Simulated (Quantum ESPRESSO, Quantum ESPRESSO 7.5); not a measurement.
# Complex bands of Na2S (antifluorite type) under compression and tension

Aim: the equilibrium lattice constant of Na2S (antifluorite type), and how gap and tunnelling decay along [001] change around it.

Method: plane-wave DFT, PBE, GBRV ultrasoft pseudopotentials, in Quantum ESPRESSO 7.5.

This is a report of a sequence of runs, with most program output left out.

The structure was built from a prototype and need not be the compound's stable phase.

### Step 1. Set-up

Symmetry: Fm-3m, No. 225, cubic system. Conventional cell: a = 6.176 Å, b = 6.176 Å, c = 6.176 Å, α = 90.00°, β = 90.00°, γ = 90.00°. Nearest to S lie 8 Na at 2.67 Å. Nearest to Na lie 4 S at 2.67 Å. Farther neighbours and most contacts between anions are not listed.

As a file:

```cif
data_structure
_symmetry_space_group_name_H-M 'Fm-3m'
_symmetry_Int_Tables_number 225
_cell_length_a 6.1760
_cell_length_b 6.1760
_cell_length_c 6.1760
_cell_angle_alpha 90.000
_cell_angle_beta 90.000
_cell_angle_gamma 90.000
_cell_volume 235.57
loop_
_atom_site_label
_atom_site_type_symbol
_atom_site_symmetry_multiplicity
_atom_site_Wyckoff_symbol
_atom_site_fract_x
_atom_site_fract_y
_atom_site_fract_z
_atom_site_occupancy
S1 S 4 a 0.00000 0.00000 0.00000 1
Na1 Na 8 c 0.75000 0.75000 0.25000 1
```

### Step 2. SCF with pw.x, a = 6.176 Å

pwcond needs a cell whose third axis lies along the current and stands perpendicular to the other two.

a0.scf.in reads:

```
&control
  prefix = 'a0.scf'
  outdir = './out'
  pseudo_dir = './pseudo'
  calculation = 'scf'
  tprnfor = .true.
/
&system
  ibrav = 0
  nat = 6
  ntyp = 2
  ecutwfc = 40
  ecutrho = 200
  occupations = 'fixed'
  nbnd = 28
/
&electrons
  conv_thr = 1e-09
  mixing_beta = 0.6
  electron_maxstep = 120
/
ATOMIC_SPECIES
  S   32.0600  s_pbe_v1.4.uspp.F.UPF
  Na  22.9898  na_pbe_v1.5.uspp.F.UPF
CELL_PARAMETERS angstrom
  4.36709148060812 0.00000000000000 0.00000000000000
  0.00000000000000 4.36709148060812 0.00000000000000
  0.00000000000000 0.00000000000000 6.17600000000000
ATOMIC_POSITIONS crystal
  S   0.000000000000 0.000000000000 0.000000000000
  Na  0.500000000000 0.000000000000 0.250000000000
  Na  0.000000000000 0.500000000000 0.250000000000
  S   0.500000000000 0.500000000000 0.500000000000
  Na  0.500000000000 0.000000000000 0.750000000000
  Na  0.000000000000 0.500000000000 0.750000000000
K_POINTS automatic
  6 6 4 0 0 0
```

Launch:

```bash
$ OMP_NUM_THREADS=1 mpirun -n 4 pw.x -nk 4 -in a0.scf.in > a0.scf.out
```

Run time: 6.5 s. Hardware: 4 MPI ranks of AMD EPYC 9R45, shared host; peak memory 0.46 GiB.

Numbers from this step:

```
free energy                          : -5850.6576 eV
valence top, on the run's zero       : 3.021 eV
conduction bottom, on the run's zero : 6.127 eV
gap by band count                    : 3.106 eV
```

### Step 3. Complex bands with pwcond.x, a = 6.176 Å

ikind = 0 solves one period of the crystal for all kz, real and complex, at each energy and k across. ewind and epsproj trim the two-dimensional plane-wave basis; nz1 sets the subslabs.

a0.cbs.in reads:

```
&inputcond
  outdir = './out'
  prefixl = 'a0.scf'
  band_file = 'a0.cbs'
  ikind = 0
  ewind = 4.0
  epsproj = 1e-05
  nz1 = 7
  energy0 = 7.02
  denergy = -0.27
/
3
  0.00000000 0.00000000 1.00000000
  0.50000000 0.00000000 1.00000000
  0.50000000 0.50000000 1.00000000
31
```

Launch:

```bash
$ OMP_NUM_THREADS=1 mpirun -n 4 pwcond.x -in a0.cbs.in > a0.cbs.out
```

Run time: 77 s. Hardware: 4 MPI ranks; peak memory 0.39 GiB.

Numbers from this step:

```
peak of the smallest κ at the zone centre : 0.261 Å⁻¹
energy of the peak at the zone centre     : 1.35 eV
peak of the smallest κ at (1/2, 0)        : 0.486 Å⁻¹
peak of the smallest κ at (1/2, 1/2)      : 0.448 Å⁻¹
```

K across = (0, 0) in the cell's reciprocal vectors; values within 0.0025 1/Å of each other count once, columns are sorted by size at each energy, a dash where no further value was kept. Table of Im kz of the slowest decaying states by energy, zero at the highest filled level of the SCF mesh:

```csv
energy (eV),decay 1 (Å⁻¹),decay 2 (Å⁻¹),decay 3 (Å⁻¹)
-1.08,0.654,0.713,1.24
-0.81,0.491,0.705,1.22
-0.54,0.149,0.695,1.20
-0.27,0.682,1.19,1.51
0.00,0.014,0.02,0.668
0.27,0.163,0.399,0.653
0.54,0.213,0.521,0.635
0.81,0.241,0.596,0.616
1.08,0.256,0.595,0.648
1.35,0.261,0.573,0.685
1.62,0.259,0.548,0.713
1.89,0.249,0.52,0.733
2.16,0.232,0.49,0.748
2.43,0.206,0.456,0.758
2.70,0.167,0.418,0.765
2.97,0.101,0.373,0.768
3.24,0.319,0.769,0.886
3.51,0.25,0.767,0.854
3.78,0.142,0.762,0.821
4.05,0.756,0.785,1.24
4.32,0.746,1.21,1.29
4.59,0.705,0.736,1.18
4.86,0.114,0.659,0.724
5.13,0.159,0.609,0.708
5.40,0.183,0.552,0.691
5.67,0.196,0.486,0.671
5.94,0.201,0.406,0.648
6.21,0.199,0.302,0.621
6.48,0.115,0.191,0.591
6.75,0.177,0.556,0.904
7.02,0.156,0.516,0.862
```

K across = (1/2, 0) in the cell's reciprocal vectors; values within 0.0025 1/Å of each other count once, columns are sorted by size at each energy, a dash where no further value was kept. The Im kz of the slowest decaying states by energy, zero at the highest filled level of the SCF mesh:

```csv
energy (eV),decay 1 (Å⁻¹),decay 2 (Å⁻¹),decay 3 (Å⁻¹)
-1.08,0.135,1.12,1.17
-0.81,0.06,1.04,1.15
-0.54,0.93,1.12,1.71
-0.27,0.722,1.10,1.69
0.00,0.167,0.708,1.07
0.27,0.273,0.856,1.05
0.54,0.337,0.912,1.02
0.81,0.382,0.939,0.991
1.08,0.415,0.952,0.963
1.35,0.44,0.933,0.957
1.62,0.459,0.903,0.955
1.89,0.472,0.873,0.95
2.16,0.481,0.841,0.94
2.43,0.485,0.809,0.928
2.70,0.486,0.776,0.914
3.24,0.475,0.708,0.878
3.51,0.463,0.672,0.858
3.78,0.447,0.634,0.835
4.05,0.425,0.595,0.811
4.32,0.398,0.553,0.784
4.59,0.364,0.507,0.756
4.86,0.32,0.457,0.725
5.13,0.26,0.4,0.692
5.40,0.162,0.332,0.657
5.67,0.237,0.618,1.31
5.94,0.089,0.575,1.29
6.21,0.117,0.528,1.27
6.48,0.475,1.25,1.86
6.75,0.138,0.413,1.22
7.02,0.178,0.337,1.20
```

K across = (1/2, 1/2) in the cell's reciprocal vectors; values within 0.0025 1/Å of each other count once, columns are sorted by size at each energy, a dash where no further value was kept. Im kz of the slowest decaying states against energy, zero at the highest filled level of the SCF mesh:

```csv
energy (eV),decay 1 (Å⁻¹),decay 2 (Å⁻¹),decay 3 (Å⁻¹)
-1.08,0.436,1.71,1.80
-0.81,0.276,1.70,1.78
-0.54,1.69,1.76,-
-0.27,0.244,0.309,1.68
0.00,0.336,0.384,1.67
0.27,0.395,0.421,1.66
0.54,0.438,1.64,1.68
0.81,0.448,0.469,1.63
1.08,0.448,0.492,1.62
1.35,0.443,0.509,1.61
1.62,0.433,0.522,1.58
1.89,0.419,0.53,1.56
2.16,0.401,0.535,1.54
2.43,0.378,0.536,1.51
2.70,0.349,0.535,1.49
3.24,0.271,0.524,1.44
3.51,0.213,0.515,1.41
3.78,0.12,0.503,1.39
4.05,0.488,1.36,1.48
4.32,0.47,1.33,1.47
4.59,0.45,1.31,1.45
4.86,0.425,1.28,1.44
5.13,0.094,0.397,1.25
5.40,0.146,0.363,1.22
5.67,0.172,0.322,1.19
5.94,0.187,0.271,1.16
6.21,0.193,0.202,1.13
6.48,0.077,0.192,1.09
6.75,0.187,1.06,1.33
7.02,0.175,1.03,1.32
```

### Step 4. Ground state, a = 6.373 Å

a1.scf.in, as its differences from the input of step 2:

```diff
@@ -1,3 +1,3 @@
 &control
-  prefix = 'a0.scf'
+  prefix = 'a1.scf'
   outdir = './out'
@@ -25,5 +25,5 @@
 CELL_PARAMETERS angstrom
-  4.36709148060812 0.00000000000000 0.00000000000000
-  0.00000000000000 4.36709148060812 0.00000000000000
-  0.00000000000000 0.00000000000000 6.17600000000000
+  4.50639151650187 0.00000000000000 0.00000000000000
+  0.00000000000000 4.50639151650187 0.00000000000000
+  0.00000000000000 0.00000000000000 6.37300000000000
 ATOMIC_POSITIONS crystal
```

Launch:

```bash
$ OMP_NUM_THREADS=1 mpirun -n 4 pw.x -nk 4 -in a1.scf.in > a1.scf.out
```

The job ended after 7.4 s (4 MPI ranks; peak memory 0.49 GiB; 29 s of CPU time).

Read from the output:

```
free energy                          : -5851.0510 eV
valence top, on the run's zero       : 2.368 eV
conduction bottom, on the run's zero : 5.122 eV
gap by band count                    : 2.754 eV
```

### Step 5. Complex band structure, a = 6.373 Å

a1.cbs.in, as its differences from the input of step 3:

```diff
@@ -2,4 +2,4 @@
   outdir = './out'
-  prefixl = 'a0.scf'
-  band_file = 'a0.cbs'
+  prefixl = 'a1.scf'
+  band_file = 'a1.cbs'
   ikind = 0
```

Launch:

```bash
$ OMP_NUM_THREADS=1 mpirun -n 4 pwcond.x -in a1.cbs.in > a1.cbs.out
```

The job ended after 83 s (4 MPI ranks; peak memory 0.4 GiB).

Read from the output:

* peak of the smallest κ at the zone centre: 0.245 Å⁻¹
* peak of the smallest κ at (1/2, 0): 0.472 Å⁻¹
* peak of the smallest κ at (1/2, 1/2): 0.453 Å⁻¹

K across = (0, 0) in the cell's reciprocal vectors; values within 0.0025 1/Å of each other count once, columns are sorted by size at each energy, a dash where no further value was kept. Table of Im kz of the slowest decaying states by energy, zero at the highest filled level of the SCF mesh:

```csv
energy (eV),decay 1 (Å⁻¹),decay 2 (Å⁻¹),decay 3 (Å⁻¹)
-1.08,0.661,0.708,1.23
-0.81,0.508,0.702,1.21
-0.54,0.219,0.694,1.19
-0.27,0.683,1.18,1.49
0.00,0.014,0.023,0.67
0.27,0.161,0.398,0.655
0.54,0.208,0.519,0.638
0.81,0.233,0.593,0.619
1.08,0.244,0.599,0.643
1.35,0.245,0.576,0.68
1.62,0.237,0.552,0.706
1.89,0.22,0.525,0.726
2.16,0.193,0.495,0.74
2.43,0.149,0.461,0.75
2.70,0.064,0.422,0.756
3.24,0.324,0.759,0.855
3.51,0.253,0.756,0.82
3.78,0.136,0.751,0.784
4.05,0.744,1.22,1.27
4.32,0.703,0.734,1.19
4.59,0.117,0.656,0.723
4.86,0.165,0.605,0.708
5.13,0.189,0.548,0.692
5.40,0.202,0.481,0.672
5.67,0.205,0.401,0.65
5.94,0.202,0.294,0.624
6.21,0.095,0.193,0.594
6.48,0.177,0.559,0.914
6.75,0.152,0.517,0.873
7.02,0.114,0.467,0.829
```

### Step 6. SCF with pw.x, a = 6.57 Å

a2.scf.in, as its differences from the input of step 4:

```diff
@@ -1,3 +1,3 @@
 &control
-  prefix = 'a1.scf'
+  prefix = 'a2.scf'
   outdir = './out'
@@ -25,5 +25,5 @@
 CELL_PARAMETERS angstrom
-  4.50639151650187 0.00000000000000 0.00000000000000
-  0.00000000000000 4.50639151650187 0.00000000000000
-  0.00000000000000 0.00000000000000 6.37300000000000
+  4.64569155239562 0.00000000000000 0.00000000000000
+  0.00000000000000 4.64569155239562 0.00000000000000
+  0.00000000000000 0.00000000000000 6.57000000000000
 ATOMIC_POSITIONS crystal
```

Launch:

```bash
$ OMP_NUM_THREADS=1 mpirun -n 4 pw.x -nk 4 -in a2.scf.in > a2.scf.out
```

Run time: 8.2 s. Hardware: 4 MPI ranks; peak memory 0.51 GiB; 32 s of CPU time.

This step gave:

```
free energy                          : -5851.1701 eV
valence top, on the run's zero       : 1.804 eV
conduction bottom, on the run's zero : 4.247 eV
gap by band count                    : 2.443 eV
```

The run needed 11 iterations to bring the estimated error under 1e-09 Ry.

### Step 7. Complex band structure, a = 6.57 Å

a2.cbs.in, as its differences from the input of step 5:

```diff
@@ -2,4 +2,4 @@
   outdir = './out'
-  prefixl = 'a1.scf'
-  band_file = 'a1.cbs'
+  prefixl = 'a2.scf'
+  band_file = 'a2.cbs'
   ikind = 0
```

Launch:

```bash
$ OMP_NUM_THREADS=1 mpirun -n 4 pwcond.x -in a2.cbs.in > a2.cbs.out
```

The job ended after 90 s (4 MPI ranks; peak memory 0.42 GiB; 6 min of CPU time).

This step gave:

* peak of the smallest κ at the zone centre: 0.231 Å⁻¹
* energy of the peak at the zone centre: 1.08 eV
* peak of the smallest κ at (1/2, 0): 0.459 Å⁻¹
* peak of the smallest κ at (1/2, 1/2): 0.457 Å⁻¹

K across = (0, 0) in the cell's reciprocal vectors; values within 0.0025 1/Å of each other count once, columns are sorted by size at each energy, a dash where no further value was kept. Im kz of the slowest decaying states against energy, zero at the highest filled level of the SCF mesh:

```csv
energy (eV),decay 1 (Å⁻¹),decay 2 (Å⁻¹),decay 3 (Å⁻¹)
-1.08,0.671,0.7,1.22
-0.81,0.527,0.697,1.2
-0.54,0.274,0.69,1.18
-0.27,0.681,1.16,1.48
0.00,0.014,0.024,0.669
0.27,0.159,0.399,0.655
0.54,0.203,0.519,0.638
0.81,0.224,0.591,0.62
1.08,0.231,0.6,0.641
1.35,0.226,0.578,0.677
1.62,0.211,0.554,0.703
1.89,0.184,0.527,0.721
2.16,0.139,0.497,0.735
2.43,0.033,0.463,0.744
2.70,0.425,0.749,0.887
3.24,0.324,0.751,0.82
3.51,0.249,0.748,0.783
3.78,0.112,0.742,1.23
4.05,0.7,0.735,1.20
4.32,0.112,0.654,0.724
4.59,0.168,0.602,0.712
4.86,0.194,0.544,0.696
5.13,0.206,0.477,0.678
5.40,0.21,0.396,0.657
5.67,0.206,0.288,0.632
5.94,0.079,0.195,0.602
6.21,0.177,0.567,0.922
6.48,0.149,0.524,0.881
6.75,0.103,0.472,0.839
7.02,0.407,0.793,0.823
```

K across = (1/2, 0) in the cell's reciprocal vectors; values within 0.0025 1/Å of each other count once, columns are sorted by size at each energy, a dash where no further value was kept. Im kz of the slowest decaying states against energy, zero at the highest filled level of the SCF mesh:

```csv
energy (eV),decay 1 (Å⁻¹),decay 2 (Å⁻¹),decay 3 (Å⁻¹)
-1.08,0.119,1.08,1.14
-0.81,0.114,1.01,1.12
-0.54,0.906,1.09,1.66
-0.27,0.714,1.07,1.65
0.00,0.169,0.688,1.04
0.27,0.277,0.829,1.01
0.54,0.34,0.88,0.983
0.81,0.382,0.905,0.953
1.08,0.412,0.916,0.924
1.35,0.434,0.893,0.918
1.62,0.448,0.862,0.915
1.89,0.456,0.831,0.908
2.16,0.459,0.798,0.897
2.43,0.457,0.765,0.884
2.70,0.45,0.731,0.868
3.24,0.42,0.66,0.829
3.51,0.396,0.622,0.807
3.78,0.365,0.581,0.782
4.05,0.323,0.537,0.756
4.32,0.264,0.489,0.727
4.59,0.166,0.434,0.696
4.86,0.367,0.663,1.29
5.13,0.264,0.626,1.26
5.40,0.202,0.586,1.24
5.67,0.178,0.542,1.22
5.94,0.065,0.493,1.19
6.21,0.16,0.436,1.16
6.48,0.071,0.176,0.369
6.75,0.11,0.16,0.283
7.02,0.078,0.096,0.147
```

K across = (1/2, 1/2) in the cell's reciprocal vectors; values within 0.0025 1/Å of each other count once, columns are sorted by size at each energy, a dash where no further value was kept. Im kz of the slowest decaying states against energy, zero at the highest filled level of the SCF mesh:

```csv
energy (eV),decay 1 (Å⁻¹),decay 2 (Å⁻¹),decay 3 (Å⁻¹)
-1.08,0.493,1.69,1.73
-0.81,0.372,1.68,1.71
-0.54,1.66,1.68,-
-0.27,0.223,0.298,1.65
0.00,0.329,0.389,1.64
0.27,0.394,0.429,1.61
0.54,0.437,0.449,1.59
0.81,0.457,0.469,1.57
1.08,0.457,0.491,1.54
1.35,0.451,0.508,1.52
1.62,0.44,0.519,1.49
1.89,0.424,0.525,1.47
2.16,0.404,0.528,1.44
2.43,0.379,0.527,1.42
2.70,0.349,0.523,1.39
3.24,0.265,0.506,1.33
3.51,0.201,0.493,1.30
3.78,0.088,0.477,1.27
4.05,0.458,1.24,1.43
4.32,0.434,1.21,1.42
4.59,0.406,1.18,1.4
4.86,0.062,0.372,1.15
5.13,0.128,0.331,1.12
5.40,0.156,0.278,1.08
5.67,0.168,0.205,1.05
5.94,0.056,0.17,1.01
6.21,0.164,0.972,1.30
6.48,0.151,0.932,1.28
6.75,0.127,0.891,1.26
7.02,0.088,0.849,1.24
```

### Step 8. Self-consistent run, a = 6.767 Å

a3.scf.in, as its differences from the input of step 6:

```diff
@@ -1,3 +1,3 @@
 &control
-  prefix = 'a2.scf'
+  prefix = 'a3.scf'
   outdir = './out'
@@ -25,5 +25,5 @@
 CELL_PARAMETERS angstrom
-  4.64569155239562 0.00000000000000 0.00000000000000
-  0.00000000000000 4.64569155239562 0.00000000000000
-  0.00000000000000 0.00000000000000 6.57000000000000
+  4.78499158828937 0.00000000000000 0.00000000000000
+  0.00000000000000 4.78499158828937 0.00000000000000
+  0.00000000000000 0.00000000000000 6.76700000000000
 ATOMIC_POSITIONS crystal
```

Launch:

```bash
$ OMP_NUM_THREADS=1 mpirun -n 4 pw.x -nk 4 -in a3.scf.in > a3.scf.out
```

Run time: 9.4 s. Hardware: 4 MPI ranks; peak memory 0.48 GiB; 37 s of CPU time.

This step gave:

```
free energy                          : -5851.0853 eV
valence top, on the run's zero       : 1.316 eV
conduction bottom, on the run's zero : 3.485 eV
gap by band count                    : 2.168 eV
```

(Continued in part 2 of 2.)

[Logs are printed without paths, hosts, clocks, repeated set-up lines and the standing remarks that a program may print on its own settings, such as how far it seeks lower states.]

[Hosts, paths, dates, database ids (printed as entryN), source tags and the programs' standing remarks are cut or masked in the printed files.]

[Maps of the electrostatic potential energy from the unnamed code leave out the sawtooth potential of an applied field or a dipole correction, so their vacuum need not be flat; planar profiles and work functions include it.]
